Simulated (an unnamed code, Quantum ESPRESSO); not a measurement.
# Band offsets of the CuI/GaSb(110) superlattice, 5 + 5 layers, a = 6.027 Å, part 2 of 8

How do the band edges meet in the CuI/GaSb(110) superlattice, 5 + 5 layers, a = 6.027 Å?

Quantum ESPRESSO 7.5; plane-wave DFT, LDA, GBRV ultrasoft pseudopotentials; cross-check by the unnamed code with PAW datasets.

So far: The structure; The superlattice in the unnamed code, atoms held.

### Step 3. Ground state of bulk CuI

Each bulk is run alone at the common lattice constant, to place its band edges against its own mean potential.

Level of this step: plane-wave DFT, LDA, GBRV ultrasoft pseudopotentials (Quantum ESPRESSO 7.5).

System of this step: CuI, zinc blende at a = 6.027 Å. The structure is cubic, space group F-43m (No. 216). The conventional cell has a = 6.027 Å, b = 6.027 Å, c = 6.027 Å, α = 90.00°, β = 90.00°, γ = 90.00°. Nearest to Cu lie 4 I at 2.61 Å. Nearest to I lie 4 Cu at 2.61 Å. Farther neighbours and most contacts between anions are not listed.

File a.in:

```
&control
  prefix = 'a'
  outdir = './out'
  pseudo_dir = './pseudo'
  calculation = 'scf'
  tprnfor = .true.
/
&system
  ibrav = 0
  nat = 4
  ntyp = 2
  ecutwfc = 40
  ecutrho = 200
  occupations = 'smearing'
  smearing = 'fd'
  degauss = 0.002
/
&electrons
  conv_thr = 1e-07
  mixing_beta = 0.5
  electron_maxstep = 120
/
ATOMIC_SPECIES
  Cu  63.5460  cu_lda_v1.2.uspp.F.UPF
  I   126.9045  i_lda_v1.uspp.F.UPF
CELL_PARAMETERS angstrom
  6.02700000000000 0.00000000000000 0.00000000000000
  0.00000000000000 4.26173257021132 0.00000000000000
  0.00000000000000 0.00000000000000 4.26173257021132
ATOMIC_POSITIONS crystal
  Cu  0.000000000000 0.000000000000 0.000000000000
  I   0.250000000000 0.500000000000 0.000000000000
  Cu  0.500000000000 0.500000000000 0.500000000000
  I   0.750000000000 0.000000000000 0.500000000000
K_POINTS automatic
  6 8 8 0 0 0
```

Command:

```
$ OMP_NUM_THREADS=1 mpirun -n 4 pw.x -nk 4 -in a.in > a.out
```

Log:

```text
Program PWSCF v.7.5 starts
[citation notice left out]

     Parallel version (MPI & OpenMP), running on       4 processor cores
     Number of MPI processes:                 4
     Threads/MPI process:                     1

     MPI processes distributed on     1 nodes
[...]
Current dimensions of program PWSCF are:
     Max number of different atomic species (ntypx) = 10
     Max number of k-points (npk) =  40000
     Max angular momentum in pseudopotentials (lmaxx) =  4
     Found identity + ( -0.5000 -0.5000 -0.5000) symmetry
     This is a supercell, fractional translations are disabled
     Message from routine setup:
     using ibrav=0 with symmetry is DISCOURAGED, use correct ibrav instead

     K-points division:     npool     =       4
     Subspace diagonalization in iterative solution of the eigenvalue problem:
     a serial algorithm will be used

     G-vector sticks info
     --------------------
     sticks:   dense  smooth     PW     G-vecs:    dense   smooth      PW
     Sum        1471    1165    349                35267    25265    4185

     Using Slab Decomposition

     bravais-lattice index     =            0
     lattice parameter (alat)  =      11.3894  a.u.
     unit-cell volume          =     738.7035 (a.u.)^3
     number of atoms/cell      =            4
     number of atomic types    =            2
     number of electrons       =        52.00
     number of Kohn-Sham states=           31
     kinetic-energy cutoff     =      40.0000  Ry
     charge density cutoff     =     200.0000  Ry
     scf convergence threshold =      1.0E-07
     mixing beta               =       0.5000
     number of iterations used =            8  plain     mixing
     Exchange-correlation= SLA  PZ   NOGX NOGC
                           (   1   1   0   0   0   0   0)

     celldm(1)=  11.389379  celldm(2)=   0.000000  celldm(3)=   0.000000
     celldm(4)=   0.000000  celldm(5)=   0.000000  celldm(6)=   0.000000

     crystal axes: (cart. coord. in units of alat)
               a(1) = (   1.000000   0.000000   0.000000 )
               a(2) = (   0.000000   0.707107   0.000000 )
               a(3) = (   0.000000   0.000000   0.707107 )

     reciprocal axes: (cart. coord. in units 2 pi/alat)
               b(1) = (  1.000000  0.000000  0.000000 )
               b(2) = (  0.000000  1.414214  0.000000 )
               b(3) = (  0.000000  0.000000  1.414214 )

     PseudoPot. # 1 for Cu read from file:
     ./pseudo/cu_lda_v1.2.uspp.F.UPF
     Pseudo is Ultrasoft + core correction, Zval = 19.0
     Generated by new atomic code, or converted to UPF format
     Using radial grid of  867 points,  6 beta functions with:
                l(1) =   0
                l(2) =   0
                l(3) =   1
                l(4) =   1
                l(5) =   2
                l(6) =   2
     Q(r) pseudized with  8 coefficients,  rinner =    1.150   1.150   1.150
                                                       1.150   1.150

     PseudoPot. # 2 for I  read from file:
     ./pseudo/i_lda_v1.uspp.F.UPF
     Pseudo is Ultrasoft + core correction, Zval =  7.0
     Generated by new atomic code, or converted to UPF format
     Using radial grid of  893 points,  6 beta functions with:
                l(1) =   0
                l(2) =   0
                l(3) =   1
                l(4) =   1
                l(5) =   2
                l(6) =   2
     Q(r) pseudized with  8 coefficients,  rinner =    1.500   1.500   1.500
                                                       1.500   1.500

     atomic species   valence    mass     pseudopotential
     Cu               19.00    63.54600     Cu( 1.00)
     I                 7.00   126.90450     I ( 1.00)

      8 Sym. Ops. (no inversion) found

   Cartesian axes

     site n.     atom                  positions (alat units)
         1        Cu     tau(   1) = (   0.0000000   0.0000000   0.0000000  )
         2        I      tau(   2) = (   0.2500000   0.3535534   0.0000000  )
         3        Cu     tau(   3) = (   0.5000000   0.3535534   0.3535534  )
         4        I      tau(   4) = (   0.7500000   0.0000000   0.3535534  )

     number of k points=    60  Fermi-Dirac smearing, width (Ry)=  0.0020
                       cart. coord. in units 2pi/alat
        k(    1) = (   0.0000000   0.0000000   0.0000000), wk =   0.0052083
        k(    2) = (   0.0000000   0.0000000   0.1767767), wk =   0.0208333
        k(    3) = (   0.0000000   0.0000000   0.3535534), wk =   0.0208333
        k(    4) = (   0.0000000   0.0000000   0.5303301), wk =   0.0208333
        k(    5) = (   0.0000000   0.0000000  -0.7071068), wk =   0.0104167
        k(    6) = (   0.0000000   0.1767767   0.1767767), wk =   0.0208333
        k(    7) = (   0.0000000   0.1767767   0.3535534), wk =   0.0416667
        k(    8) = (   0.0000000   0.1767767   0.5303301), wk =   0.0416667
        k(    9) = (   0.0000000   0.1767767  -0.7071068), wk =   0.0208333
        k(   10) = (   0.0000000   0.3535534   0.3535534), wk =   0.0208333
[...]
k(   60) = (  -0.5000000  -0.7071068  -0.7071068), wk =   0.0052083

     Dense  grid:    35267 G-vectors     FFT dimensions: (  54,  40,  40)

     Smooth grid:    25265 G-vectors     FFT dimensions: (  45,  36,  36)

     Check: negative core charge=   -0.000003

     Initial potential from superposition of free atoms

     starting charge      49.9998, renormalised to      52.0000
     Starting wfcs are   34 randomized atomic wfcs

     Self-consistent Calculation

     iteration #  1     ecut=    40.00 Ry     beta= 0.50
     Davidson diagonalization with overlap
     ethr =  1.00E-02,  avg # of iterations =  4.1

     total energy              =    -935.06009475 Ry
     estimated scf accuracy    <       2.73067457 Ry

     iteration #  2     ecut=    40.00 Ry     beta= 0.50
[...]
total energy              =    -936.02959181 Ry
     estimated scf accuracy    <       4.56469499 Ry

     iteration #  3     ecut=    40.00 Ry     beta= 0.50
[...]
total energy              =    -936.33460948 Ry
     estimated scf accuracy    <       0.42811054 Ry

     iteration #  4     ecut=    40.00 Ry     beta= 0.50
[...]
total energy              =    -936.43138390 Ry
     estimated scf accuracy    <       0.26514569 Ry

     iteration #  5     ecut=    40.00 Ry     beta= 0.50
[...]
total energy              =    -936.51648997 Ry
     estimated scf accuracy    <       0.05442586 Ry

     iteration #  6     ecut=    40.00 Ry     beta= 0.50
[...]
total energy              =    -936.50891897 Ry
     estimated scf accuracy    <       0.05610374 Ry

     iteration #  7     ecut=    40.00 Ry     beta= 0.50
[...]
total energy              =    -936.50867983 Ry
     estimated scf accuracy    <       0.02185341 Ry

     iteration #  8     ecut=    40.00 Ry     beta= 0.50
[...]
total energy              =    -936.50711139 Ry
     estimated scf accuracy    <       0.01126432 Ry

     iteration #  9     ecut=    40.00 Ry     beta= 0.50
[...]
total energy              =    -936.50672940 Ry
     estimated scf accuracy    <       0.00295236 Ry

     iteration # 10     ecut=    40.00 Ry     beta= 0.50
[...]
total energy              =    -936.50732265 Ry
     estimated scf accuracy    <       0.00002489 Ry

     iteration # 11     ecut=    40.00 Ry     beta= 0.50
[...]
total energy              =    -936.50736779 Ry
     estimated scf accuracy    <       0.00001289 Ry

     iteration # 12     ecut=    40.00 Ry     beta= 0.50
[...]
total energy              =    -936.50735861 Ry
     estimated scf accuracy    <       0.00004396 Ry

     iteration # 13     ecut=    40.00 Ry     beta= 0.50
[...]
total energy              =    -936.50735629 Ry
     estimated scf accuracy    <       0.00000766 Ry

     iteration # 14     ecut=    40.00 Ry     beta= 0.50
[...]
total energy              =    -936.50736124 Ry
     estimated scf accuracy    <       0.00001881 Ry

     iteration # 15     ecut=    40.00 Ry     beta= 0.50
[...]
total energy              =    -936.50736024 Ry
     estimated scf accuracy    <       0.00000998 Ry

     iteration # 16     ecut=    40.00 Ry     beta= 0.50
[...]
total energy              =    -936.50735978 Ry
     estimated scf accuracy    <       0.00000357 Ry

     iteration # 17     ecut=    40.00 Ry     beta= 0.50
[...]
total energy              =    -936.50736012 Ry
     estimated scf accuracy    <       0.00000051 Ry

     iteration # 18     ecut=    40.00 Ry     beta= 0.50
[...]
total energy              =    -936.50736008 Ry
     estimated scf accuracy    <       0.00000032 Ry

     iteration # 19     ecut=    40.00 Ry     beta= 0.50
[...]
End of self-consistent calculation

          k = 0.0000 0.0000 0.0000 (  3179 PWs)   bands (ev):

  -104.3421-104.3419 -62.2180 -62.2179 -62.2179 -62.2178 -62.2178 -62.2178
    -7.7739  -7.0010   0.6931   2.5774   2.5774   2.6526   2.6526   2.6526
     4.3611   4.3958   4.3958   4.4533   4.4853   4.7753   4.7753   6.3802
     6.3802   6.3802   7.3526   8.9510   9.1994  11.2174  11.2175

          k = 0.0000 0.0000 0.1768 (  3138 PWs)   bands (ev):

  -104.3421-104.3419 -62.2180 -62.2179 -62.2179 -62.2178 -62.2178 -62.2178
    -7.7230  -7.0011   0.7817   2.3485   2.4591   2.5928   2.6432   2.6637
     4.3253   4.3850   4.3969   4.4453   4.4630   4.7818   4.8498   5.8864
     6.1980   6.3378   7.9596   9.1312   9.6884  11.0240  11.3155

          k = 0.0000 0.0000 0.3536 (  3144 PWs)   bands (ev):

  -104.3421-104.3419 -62.2180 -62.2179 -62.2179 -62.2178 -62.2178 -62.2178
    -7.5832  -7.0155   1.0120   1.8991   1.9914   2.5862   2.6315   2.6888
     4.2599   4.3620   4.4041   4.4213   4.5390   4.7548   5.0451   5.3316
     5.7307   6.2022   8.7752   9.3708  10.9292  10.9656  11.5921

          k = 0.0000 0.0000 0.5303 (  3146 PWs)   bands (ev):

  -104.3421-104.3419 -62.2180 -62.2179 -62.2179 -62.2178 -62.2178 -62.2178
    -7.3930  -7.0769   1.1744   1.5059   1.7594   2.4109   2.6757   2.7086
     4.2914   4.3467   4.3812   4.4202   4.6823   4.7065   4.9392   5.2246
     5.3273   5.9661   9.4224   9.6661  11.2853  11.6211  12.0082

          k = 0.0000 0.0000-0.7071 (  3128 PWs)   bands (ev):

  -104.3421-104.3419 -62.2180 -62.2179 -62.2179 -62.2178 -62.2178 -62.2178
    -7.2077  -7.2077   1.2217   1.2217   2.0840   2.0841   2.7054   2.7055
     4.3532   4.3533   4.3941   4.3942   4.7053   4.7053   4.8932   4.8933
     5.6547   5.6548   9.7722   9.7723  11.5560  11.5560  12.1151

          k = 0.0000 0.1768 0.1768 (  3143 PWs)   bands (ev):

  -104.3421-104.3419 -62.2180 -62.2179 -62.2179 -62.2178 -62.2178 -62.2178
    -7.6733  -6.9990   0.8673   2.2272   2.3143   2.5299   2.6397   2.6397
     4.3505   4.3626   4.3700   4.4089   4.4799   4.7082   4.9309   5.7576
     6.0556   6.0556   8.4452   9.6548   9.8353  10.5202  11.7966

[...]
the Fermi energy is     6.8879 ev

!    total energy              =    -936.50736004 Ry
     estimated scf accuracy    <       0.00000007 Ry
     smearing contrib. (-TS)   =      -0.00000000 Ry
     internal energy E=F+TS    =    -936.50736004 Ry

     The total energy is F=E-TS. E is the sum of the following terms:
     one-electron contribution =    -830.79110100 Ry
     hartree contribution      =     433.34104438 Ry
     xc contribution           =    -171.50287334 Ry
     ewald contribution        =    -367.55443008 Ry

     convergence has been achieved in  19 iterations

     Forces acting on atoms (cartesian axes, Ry/au):

     atom    1 type  1   force =     0.00000000    0.00000000    0.00000000
     atom    2 type  2   force =    -0.00000003    0.00000000    0.00000000
     atom    3 type  1   force =     0.00000000    0.00000000    0.00000000
     atom    4 type  2   force =     0.00000003    0.00000000    0.00000000

     Total force =     0.000000     Total SCF correction =     0.000017
     SCF correction compared to forces is large: reduce conv_thr to get better values

[...]
=------------------------------------------------------------------------------=
   JOB DONE.
=------------------------------------------------------------------------------=
```

Read from the output:

| Property | Result |
| --- | --- |
| free energy | -12741.8317 eV |
| Fermi energy | 6.888 eV |

The run needed 19 iterations to bring the estimated error under 1e-07 Ry.

(Part 2 of 8 ends here.)

[Logs are printed without paths, hosts, clocks, repeated set-up lines and the standing remarks that a program may print on its own settings, such as how far it seeks lower states.]

[Hosts, paths, dates, database ids (printed as entryN), source tags and the programs' standing remarks are cut or masked in the printed files.]

[Maps of the electrostatic potential energy from the unnamed code leave out the sawtooth potential of an applied field or a dipole correction, so their vacuum need not be flat; planar profiles and work functions include it.]
